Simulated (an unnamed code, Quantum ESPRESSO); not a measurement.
# 1T-PbCl2, 1 layer: response to a perpendicular field, part 4 of 5

Wanted: polarisability and gap of 1T-PbCl2, 1 layer against a perpendicular field.

Quantum ESPRESSO 7.5; plane-wave DFT, PBE, SG15 norm-conserving pseudopotentials; geometry and cross-check by the unnamed code with PAW datasets.

So far. Step 6 (Self-consistent run: field 0.1 V/Å): The dipole goes from 0.0000 to 0.0364 e Å, 0.3637 e Å per V/Å. Step 7 (Potential by pp.x): The slope in the vacuum is 0.100 eV/Å for an applied 0.10 V/Å, as it should be.

**8. Ground state: field 0.2 V/Å**

f2.in reads:

```
&control
  prefix = 'f2'
  outdir = './out'
  pseudo_dir = './pseudo'
  calculation = 'scf'
  tprnfor = .true.
  tefield = .true.
  dipfield = .true.
/
&system
  ibrav = 0
  nat = 3
  ntyp = 2
  ecutwfc = 60
  ecutrho = 240
  occupations = 'smearing'
  smearing = 'fd'
  degauss = 0.004
  edir = 3
  emaxpos = 0.97
  eopreg = 0.04
  eamp = 0.00388938
/
&electrons
  conv_thr = 1e-09
  mixing_beta = 0.4
  electron_maxstep = 120
  mixing_mode = 'plain'
  startingpot = 'file'
/
ATOMIC_SPECIES
  Cl  35.4500  Cl_ONCV_PBE-1.2.upf
  Pb  207.2000  Pb_ONCV_PBE-1.2.upf
CELL_PARAMETERS angstrom
  4.38743302942824 -0.00000000000000 0.00000000000000
  -2.19371651471412 3.79962846088777 0.00000000000000
  0.00000000000000 0.00000000000000 19.89431128750000
ATOMIC_POSITIONS crystal
  Cl  0.666666666667 0.333333333333 0.424829724431
  Pb  -0.000000000000 0.000000000000 0.499999393567
  Cl  0.333333333333 0.666666666667 0.575170882002
K_POINTS automatic
  12 12 1 0 0 0
```

Started as:

```
> cp -r out/f0.save out/f2.save
> OMP_NUM_THREADS=1 mpirun -n 4 pw.x -nk 4 -in f2.in > f2.out
```

What it wrote:

```text
[banner, memory and clock lines left out]
Program PWSCF v.7.5 starts
[...]
number of electrons       =        28.00
     number of Kohn-Sham states=           18
     kinetic-energy cutoff     =      60.0000  Ry
     charge density cutoff     =     240.0000  Ry
[...]
number of k points=    74  Fermi-Dirac smearing, width (Ry)=  0.0040
[...]
Dense  grid:   140711 G-vectors     FFT dimensions: (  45,  45, 192)
     The initial density is read from file :
[...]
Starting wfcs are random
[...]
estimated scf accuracy    <       0.01121596 Ry
[...]
estimated scf accuracy    <       0.01826857 Ry
[...]
estimated scf accuracy    <       0.00003309 Ry
[...]
estimated scf accuracy    <       0.00000443 Ry
[...]
estimated scf accuracy    <       0.00000042 Ry
[...]
estimated scf accuracy    <       0.00000005 Ry
[...]
estimated scf accuracy    <          3.1E-09 Ry
[...]
estimated scf accuracy    <          2.0E-09 Ry
[...]
Computed dipole along edir(3) :
        Dipole                0.1376 Ry au,          0.3498 Debye
        Dipole field          0.0008 Ry au,
        E field amplitude [Ha a.u.]:  3.8894E-03
        Potential amp.        0.2250 Ry
        Total length         36.0910 bohr
[...]
the Fermi energy is    -3.0334 ev
!    total energy              =    -173.52638874 Ry
     estimated scf accuracy    <          8.0E-11 Ry
     smearing contrib. (-TS)   =      -0.00000000 Ry
     internal energy E=F+TS    =    -173.52638874 Ry
[...]
one-electron contribution =    -704.15974895 Ry
     hartree contribution      =     355.51603412 Ry
     xc contribution           =     -25.59337046 Ry
     ewald contribution        =     200.71166080 Ry
     electric field correction =      -0.00096424 Ry
     convergence has been achieved in   9 iterations
[...]
Total force =     0.005443     Total SCF correction =     0.000053
[...]
```

Numbers from this step:

```
free energy                          : -2360.9468 eV
Fermi energy                         : -3.033 eV
dipole along the normal              : 0.07283 e·Å
valence top, on the run's zero       : -4.343 eV
conduction bottom, on the run's zero : -1.260 eV
gap by band count                    : 3.083 eV
```

The dipole goes from 0.0000 to 0.0728 e Å, 0.3640 e Å per V/Å.

**9. Electrostatic potential**

f2.pot.in reads:

```
&inputpp
  prefix = 'f2'
  outdir = './out'
  filplot = 'f2.pot.dat'
  plot_num = 11
/
```

Started as:

```
> OMP_NUM_THREADS=1 mpirun -n 4 pp.x -in f2.pot.in > f2.pot.out
```

Numbers from this step:

- slope of the potential above: 0.2000 eV/Å
- upper vacuum line continued to the top atoms, over the valence top: 7.278 eV
- slope of the potential below: 0.2000 eV/Å
- lower vacuum line continued to the bottom atoms, over the valence top: 7.470 eV

The slope in the vacuum is 0.200 eV/Å for an applied 0.20 V/Å, as it should be.

**10. Bands along a path: field 0.2 V/Å**

f2.bands.in reads:

```
&control
  prefix = 'f2.bands'
  outdir = './out'
  pseudo_dir = './pseudo'
  calculation = 'bands'
  tefield = .true.
  dipfield = .true.
/
&system
  ibrav = 0
  nat = 3
  ntyp = 2
  ecutwfc = 60
  ecutrho = 240
  occupations = 'smearing'
  smearing = 'fd'
  degauss = 0.004
  edir = 3
  emaxpos = 0.97
  eopreg = 0.04
  eamp = 0.00388938
  nbnd = 20
/
&electrons
  conv_thr = 1e-07
  mixing_beta = 0.4
  electron_maxstep = 120
  mixing_mode = 'local-TF'
/
ATOMIC_SPECIES
  Cl  35.4500  Cl_ONCV_PBE-1.2.upf
  Pb  207.2000  Pb_ONCV_PBE-1.2.upf
CELL_PARAMETERS angstrom
  4.38743302942824 -0.00000000000000 0.00000000000000
  -2.19371651471412 3.79962846088777 0.00000000000000
  0.00000000000000 0.00000000000000 19.89431128750000
ATOMIC_POSITIONS crystal
  Cl  0.666666666667 0.333333333333 0.424829724431
  Pb  -0.000000000000 0.000000000000 0.499999393567
  Cl  0.333333333333 0.666666666667 0.575170882002
K_POINTS crystal_b
4
  0.0000000000 0.0000000000 0.0000000000 14
  0.5000000000 0.0000000000 0.0000000000 14
  0.3333333333 0.3333333333 0.0000000000 14
  0.0000000000 0.0000000000 0.0000000000 1
```

Started as:

```
> cp -r out/f2.save out/f2.bands.save
> cp out/f2.xml out/f2.bands.xml
> OMP_NUM_THREADS=1 mpirun -n 4 pw.x -nk 4 -in f2.bands.in > f2.bands.out
```

What it wrote:

```text
[banner, memory and clock lines left out]
Program PWSCF v.7.5 starts
[citation notice left out]

[...]
bravais-lattice index     =            0
     lattice parameter (alat)  =       8.2910  a.u.
     unit-cell volume          =    2238.0879 (a.u.)^3
     number of atoms/cell      =            3
     number of atomic types    =            2
     number of electrons       =        28.00
     number of Kohn-Sham states=           20
     kinetic-energy cutoff     =      60.0000  Ry
     charge density cutoff     =     240.0000  Ry
     Exchange-correlation= PBE
                           (   1   4   3   4   0   0   0)

[...]
PseudoPot. # 1 for Cl read from file:
     ./pseudo/Cl_ONCV_PBE-1.2.upf
     Pseudo is Norm-conserving, Zval =  7.0
     Generated using ONCVPSP code by D. R. Hamann
     Using radial grid of  602 points,  4 beta functions with:
                l(1) =   0
                l(2) =   0
                l(3) =   1
                l(4) =   1

     PseudoPot. # 2 for Pb read from file:
     ./pseudo/Pb_ONCV_PBE-1.2.upf
     Pseudo is Norm-conserving, Zval = 14.0
     Generated using ONCVPSP code by D. R. Hamann
     Using radial grid of  602 points,  8 beta functions with:
                l(1) =   0
                l(2) =   0
                l(3) =   1
                l(4) =   1
                l(5) =   2
                l(6) =   2
                l(7) =   3
                l(8) =   3

     atomic species   valence    mass     pseudopotential
     Cl                7.00    35.45000     Cl( 1.00)
     Pb               14.00   207.20000     Pb( 1.00)

     No symmetry found

[...]
number of k points=    43  Fermi-Dirac smearing, width (Ry)=  0.0040
[...]
Dense  grid:   140711 G-vectors     FFT dimensions: (  45,  45, 192)

     The potential is recalculated from file :
     ./out/f2.bands.save/charge-density

     Adding external electric field

     Computed dipole along edir(3) :
        Dipole                0.1376 Ry au,          0.3498 Debye
        Dipole field          0.0008 Ry au,

        E field amplitude [Ha a.u.]:  3.8894E-03
        Potential amp.        0.2250 Ry
        Total length         36.0910 bohr

     Starting wfcs are random

     Band Structure Calculation
     Davidson diagonalization with overlap

     ethr =  3.57E-10,  avg # of iterations = 47.3

     End of band structure calculation

          k = 0.0000 0.0000 0.0000 ( 17595 PWs)   bands (ev):

   -19.7831 -19.7517 -19.7517 -19.7291 -19.7291 -17.8763 -17.4386 -10.3723
    -5.7382  -5.7382  -5.5271  -5.5271  -5.3474  -4.9208  -1.2603   0.5043
     0.5043   1.9973   2.8215   3.0647

          k = 0.0357 0.0206 0.0000 ( 17575 PWs)   bands (ev):

   -19.7828 -19.7532 -19.7517 -19.7293 -19.7287 -17.8728 -17.4354 -10.3793
    -5.7720  -5.7553  -5.5369  -5.5182  -5.3448  -4.9000  -1.2310   0.4800
     0.5158   2.0158   2.8445   3.0778

[...]
```

Band numbers count within the set of bands kept for display. Electronic bands along the path, in eV, zero at the highest filled level of the SCF mesh; v1 is the highest filled band, c1 the lowest empty one:

| point | v4 | v3 | v2 | v1 | c1 | c2 | c3 | c4 |
| --- | --- | --- | --- | --- | --- | --- | --- | --- |
| Γ | -1.18 | -1.18 | -1.00 | -0.58 | 3.08 | 4.85 | 4.85 | 6.34 |
| halfway | -1.50 | -1.09 | -0.98 | -0.23 | 3.83 | 4.78 | 5.26 | 7.00 |
| M | -1.60 | -1.09 | -0.97 | -0.30 | 3.99 | 5.58 | 5.60 | 7.96 |
| halfway | -1.79 | -1.10 | -0.96 | -0.13 | 4.42 | 5.39 | 5.50 | 8.23 |
| K | -2.05 | -1.04 | -0.99 | 0.00 | 5.13 | 5.13 | 5.25 | 8.67 |
| halfway | -1.46 | -1.18 | -0.94 | -0.17 | 4.20 | 4.57 | 5.40 | 7.21 |
| Γ | -1.18 | -1.18 | -1.00 | -0.58 | 3.08 | 4.85 | 4.85 | 6.34 |

Upper empty bands that drop with the field can be states of the vacuum, held by the sawtooth; they depend on the cell's width.

Along this path the valence top lies at K and the conduction bottom at Γ.

**11. SCF with pw.x: field 0.4 V/Å**

f3.in, as its differences from the input of step 8:

```diff
@@ -1,3 +1,3 @@
 &control
-  prefix = 'f2'
+  prefix = 'f3'
   outdir = './out'
@@ -21,3 +21,3 @@
   eopreg = 0.04
-  eamp = 0.00388938
+  eamp = 0.00777876
 /
```

Started as:

```
> cp -r out/f0.save out/f3.save
> OMP_NUM_THREADS=1 mpirun -n 4 pw.x -nk 4 -in f3.in > f3.out
```

What it wrote:

```text
[banner, memory and clock lines left out]
Program PWSCF v.7.5 starts
[...]
number of electrons       =        28.00
     number of Kohn-Sham states=           18
     kinetic-energy cutoff     =      60.0000  Ry
     charge density cutoff     =     240.0000  Ry
[...]
number of k points=    74  Fermi-Dirac smearing, width (Ry)=  0.0040
[...]
Dense  grid:   140711 G-vectors     FFT dimensions: (  45,  45, 192)
     The initial density is read from file :
[...]
Starting wfcs are random
[...]
estimated scf accuracy    <       0.04545012 Ry
[...]
estimated scf accuracy    <       0.07400914 Ry
[...]
estimated scf accuracy    <       0.00018820 Ry
[...]
estimated scf accuracy    <       0.00001554 Ry
[...]
estimated scf accuracy    <       0.00000147 Ry
[...]
estimated scf accuracy    <       0.00000025 Ry
[...]
estimated scf accuracy    <       0.00000003 Ry
[...]
estimated scf accuracy    <          6.1E-09 Ry
[...]
Computed dipole along edir(3) :
        Dipole                0.2754 Ry au,          0.6999 Debye
        Dipole field          0.0015 Ry au,
        E field amplitude [Ha a.u.]:  7.7788E-03
        Potential amp.        0.4499 Ry
        Total length         36.0910 bohr
[...]
the Fermi energy is    -3.1227 ev
!    total energy              =    -173.52799543 Ry
     estimated scf accuracy    <          9.3E-10 Ry
     smearing contrib. (-TS)   =      -0.00000000 Ry
     internal energy E=F+TS    =    -173.52799543 Ry
[...]
one-electron contribution =    -704.15175150 Ry
     hartree contribution      =     355.50883217 Ry
     xc contribution           =     -25.59287882 Ry
     ewald contribution        =     200.71166080 Ry
     electric field correction =      -0.00385808 Ry
     convergence has been achieved in   9 iterations
[...]
Total force =     0.010877     Total SCF correction =     0.000148
[...]
```

Numbers from this step:

```
free energy                          : -2360.9687 eV
Fermi energy                         : -3.123 eV
dipole along the normal              : 0.1457 e·Å
valence top, on the run's zero       : -4.313 eV
conduction bottom, on the run's zero : -1.235 eV
gap by band count                    : 3.078 eV
```

The dipole goes from 0.0000 to 0.1457 e Å, 0.3642 e Å per V/Å.

**12. Potential by pp.x**

f3.pot.in reads:

```
&inputpp
  prefix = 'f3'
  outdir = './out'
  filplot = 'f3.pot.dat'
  plot_num = 11
/
```

Started as:

```
> OMP_NUM_THREADS=1 mpirun -n 4 pp.x -in f3.pot.in > f3.pot.out
```

This step gave:

| Item | Value |
| --- | --- |
| slope of the potential above | 0.4000 eV/Å |
| upper vacuum line continued to the top atoms, over the valence top | 7.184 eV |
| slope of the potential below | 0.4000 eV/Å |
| lower vacuum line continued to the bottom atoms, over the valence top | 7.569 eV |

The slope in the vacuum is 0.400 eV/Å for an applied 0.40 V/Å, as it should be.

Each curve counts from the valence top of its own run.

The potential energy (potential at 0 V/Å) oscillates, so the rows of the table below give means over windows of 1 Å about each position, cut where the curve ends. Its maxima inside the range that stand out by 2 % of the span (Å: eV): 9.3: 0.607, 10.6: 0.607. Its minima: 8.5: -7.67, 9.9: -0.804, 11.4: -7.67.

The runs together. The potential energy by z; means over each step:

| z (Å) | potential at 0 V/Å (eV) | potential at 0.1 V/Å (eV) | potential at 0.2 V/Å (eV) | potential at 0.4 V/Å (eV) |
| --- | --- | --- | --- | --- |
| 0 | 7.37 | 6.68 | 5.99 | 4.61 |
| 1 | 7.37 | 6.68 | 5.98 | 4.59 |
| 2 | 7.37 | 6.78 | 6.18 | 4.99 |
| 3 | 7.37 | 6.88 | 6.38 | 5.39 |
| 4 | 7.37 | 6.98 | 6.58 | 5.79 |
| 5 | 7.37 | 7.08 | 6.78 | 6.19 |
| 6 | 7.36 | 7.16 | 6.96 | 6.57 |
| 7 | 7.02 | 6.91 | 6.81 | 6.60 |
| 8 | 0.128 | 0.0861 | 0.0440 | -0.0408 |
| 9 | -1.83 | -1.85 | -1.86 | -1.89 |
| 10 | -0.264 | -0.263 | -0.262 | -0.263 |
| 11 | -2.66 | -2.65 | -2.63 | -2.60 |
| 12 | 1.59 | 1.63 | 1.68 | 1.77 |
| 13 | 7.12 | 7.24 | 7.35 | 7.58 |
| 14 | 7.36 | 7.57 | 7.78 | 8.20 |
| 15 | 7.37 | 7.68 | 7.99 | 8.61 |
| 16 | 7.37 | 7.78 | 8.19 | 9.01 |
| 17 | 7.37 | 7.88 | 8.39 | 9.41 |
| 18 | 7.37 | 7.98 | 8.59 | 9.81 |
| 19 | 7.37 | 8.04 | 8.70 | 10.0 |

**13. Band structure: field 0.4 V/Å**

f3.bands.in, as its differences from the input of step 10:

```diff
@@ -1,3 +1,3 @@
 &control
-  prefix = 'f2.bands'
+  prefix = 'f3.bands'
   outdir = './out'
@@ -20,3 +20,3 @@
   eopreg = 0.04
-  eamp = 0.00388938
+  eamp = 0.00777876
   nbnd = 20
```

Started as:

```
> cp -r out/f3.save out/f3.bands.save
> cp out/f3.xml out/f3.bands.xml
> OMP_NUM_THREADS=1 mpirun -n 4 pw.x -nk 4 -in f3.bands.in > f3.bands.out
```

What it wrote:

```text
[banner, memory and clock lines left out]
Program PWSCF v.7.5 starts
[citation notice left out]

[...]
bravais-lattice index     =            0
     lattice parameter (alat)  =       8.2910  a.u.
     unit-cell volume          =    2238.0879 (a.u.)^3
     number of atoms/cell      =            3
     number of atomic types    =            2
     number of electrons       =        28.00
     number of Kohn-Sham states=           20
     kinetic-energy cutoff     =      60.0000  Ry
     charge density cutoff     =     240.0000  Ry
     Exchange-correlation= PBE
                           (   1   4   3   4   0   0   0)

[...]
PseudoPot. # 1 for Cl read from file:
     ./pseudo/Cl_ONCV_PBE-1.2.upf
     Pseudo is Norm-conserving, Zval =  7.0
     Generated using ONCVPSP code by D. R. Hamann
     Using radial grid of  602 points,  4 beta functions with:
                l(1) =   0
                l(2) =   0
                l(3) =   1
                l(4) =   1

     PseudoPot. # 2 for Pb read from file:
     ./pseudo/Pb_ONCV_PBE-1.2.upf
     Pseudo is Norm-conserving, Zval = 14.0
     Generated using ONCVPSP code by D. R. Hamann
     Using radial grid of  602 points,  8 beta functions with:
                l(1) =   0
                l(2) =   0
                l(3) =   1
                l(4) =   1
                l(5) =   2
                l(6) =   2
                l(7) =   3
                l(8) =   3

     atomic species   valence    mass     pseudopotential
     Cl                7.00    35.45000     Cl( 1.00)
     Pb               14.00   207.20000     Pb( 1.00)

     No symmetry found

[...]
number of k points=    43  Fermi-Dirac smearing, width (Ry)=  0.0040
[...]
Dense  grid:   140711 G-vectors     FFT dimensions: (  45,  45, 192)

     The potential is recalculated from file :
     ./out/f3.bands.save/charge-density

     Adding external electric field

     Computed dipole along edir(3) :
        Dipole                0.2754 Ry au,          0.6999 Debye
        Dipole field          0.0015 Ry au,

        E field amplitude [Ha a.u.]:  7.7788E-03
        Potential amp.        0.4499 Ry
        Total length         36.0910 bohr

     Starting wfcs are random

     Band Structure Calculation
     Davidson diagonalization with overlap

     ethr =  3.57E-10,  avg # of iterations = 46.6

     End of band structure calculation

          k = 0.0000 0.0000 0.0000 ( 17595 PWs)   bands (ev):

   -19.7544 -19.7230 -19.7230 -19.7005 -19.7005 -17.8652 -17.3953 -10.3443
    -5.7421  -5.7421  -5.4683  -5.4683  -5.3468  -4.8674  -1.2345   0.5323
     0.5323   1.2444   2.2012   3.3578

          k = 0.0357 0.0206 0.0000 ( 17575 PWs)   bands (ev):

   -19.7541 -19.7246 -19.7231 -19.7007 -19.7001 -17.8617 -17.3921 -10.3514
    -5.7737  -5.7564  -5.4815  -5.4622  -5.3415  -4.8483  -1.2052   0.5069
     0.5437   1.2602   2.2209   3.3812

[...]
```

Numbers from this step:

- conduction bottom, on the run's zero: -1.234 eV

Band numbers count within the set of bands kept for display. The electronic bands at the labelled points (eV, zero at the highest filled level of the SCF mesh; v1 is the highest filled band, c1 the lowest empty one):

| point | v4 | v3 | v2 | v1 | c1 | c2 | c3 | c4 |
| --- | --- | --- | --- | --- | --- | --- | --- | --- |
| Γ | -1.16 | -1.16 | -1.03 | -0.55 | 3.08 | 4.84 | 4.84 | 5.56 |
| halfway | -1.50 | -1.08 | -0.98 | -0.23 | 3.82 | 4.77 | 5.26 | 6.21 |
| M | -1.61 | -1.08 | -0.97 | -0.30 | 3.99 | 5.57 | 5.60 | 7.88 |
| halfway | -1.79 | -1.10 | -0.95 | -0.13 | 4.42 | 5.39 | 5.50 | 8.11 |
| K | -2.06 | -1.06 | -0.97 | 0.00 | 5.13 | 5.13 | 5.25 | 8.49 |
| halfway | -1.47 | -1.18 | -0.94 | -0.17 | 4.19 | 4.56 | 5.40 | 6.43 |
| Γ | -1.16 | -1.16 | -1.03 | -0.55 | 3.08 | 4.84 | 4.84 | 5.56 |

Upper empty bands that drop with the field can be states of the vacuum, held by the sawtooth; they depend on the cell's width.

Along this path the valence top lies at K and the conduction bottom at Γ.

**14. Density by pp.x**

plot_num = 0 writes the valence density.

f0.rho.in reads:

```
&inputpp
  prefix = 'f0'
  outdir = './out'
  filplot = 'f0.rho.dat'
  plot_num = 0
/
```

Started as:

```
> OMP_NUM_THREADS=1 mpirun -n 4 pp.x -in f0.rho.in > f0.rho.out
```

What it wrote:

```text
[banner, memory and clock lines left out]
Program POST-PROC v.7.5 starts

          URL

     ./out/f0.save/

     IMPORTANT: XC functional enforced from input :
     Exchange-correlation= PBE
                           (   1   4   3   4   0   0   0)
     Any further DFT definition will be discarded
     Please, verify this is what you really want

     Adding external electric field

     Computed dipole along edir(3) :
        Dipole                0.0000 Ry au,          0.0001 Debye
        Dipole field          0.0000 Ry au,

        Potential amp.       -0.0000 Ry
        Total length         36.0910 bohr

     Calling punch_plot, plot_num =   0
     Writing data to file  f0.rho.dat
     Message from routine chdens:
     namelist plot not found or invalid, exiting
```

This step gave:

* electrons by integration: 28.00 e

Mean over planes. Valence density, planar mean against z:

| z (Å) | valence density, planar mean (e/Å³) |
| --- | --- |
| 5 | 2.0e-5 |
| 6 | 5.1e-4 |
| 7 | 0.0141 |
| 8 | 0.237 |
| 9 | 0.317 |
| 10 | 0.536 |
| 11 | 0.315 |
| 12 | 0.201 |
| 13 | 0.00988 |
| 14 | 3.6e-4 |
| 15 | 1.4e-5 |

Valence density in the ca plane at fractional y = 0.000, with atoms of Pb within 0.2 Å of it. It is the smooth field of the valence electrons, not physical close to the nuclei.

Ten steps, logarithmic in the rise over the least value, from '0' (0.0 e/Å³) to '9' (3.2 e/Å³), each cell a mean:
```
00000000000000000001258989963100000000000000
00000000000000000001247999853100000000000000
00000000000000000011234677532110000000000000
00000000000000000012233333333221000000000000
00000000000000000123333222233321000000000000
00000000000000000123433222234332100000000000
00000000000000000123333222233321000000000000
00000000000000000122333333333321000000000000
00000000000000000011233455432211000000000000
00000000000000000001236898742100000000000000
00000000000000000001258999963100000000000000
00000000000000000001259958973100000000000000
```
Columns run along c (16.0 Å, from fractional 0.06 to 0.86 of the cell), rows up along a (4.4 Å). Atoms in or near the plane, at fractional coordinates: Pb at (0.50, 0.00).

The density integrates to 28.000 electrons, as the 28 of the input ask.

**15. Valence density**

f2.rho.in reads:

```
&inputpp
  prefix = 'f2'
  outdir = './out'
  filplot = 'f2.rho.dat'
  plot_num = 0
/
```

Started as:

```
> OMP_NUM_THREADS=1 mpirun -n 4 pp.x -in f2.rho.in > f2.rho.out
```

(Part 4 of 5 ends here.)

[Logs are printed without paths, hosts, clocks, repeated set-up lines and the standing remarks that a program may print on its own settings, such as how far it seeks lower states.]

[Hosts, paths, dates, database ids (printed as entryN), source tags and the programs' standing remarks are cut or masked in the printed files.]

[Maps of the electrostatic potential energy from the unnamed code leave out the sawtooth potential of an applied field or a dipole correction, so their vacuum need not be flat; planar profiles and work functions include it.]
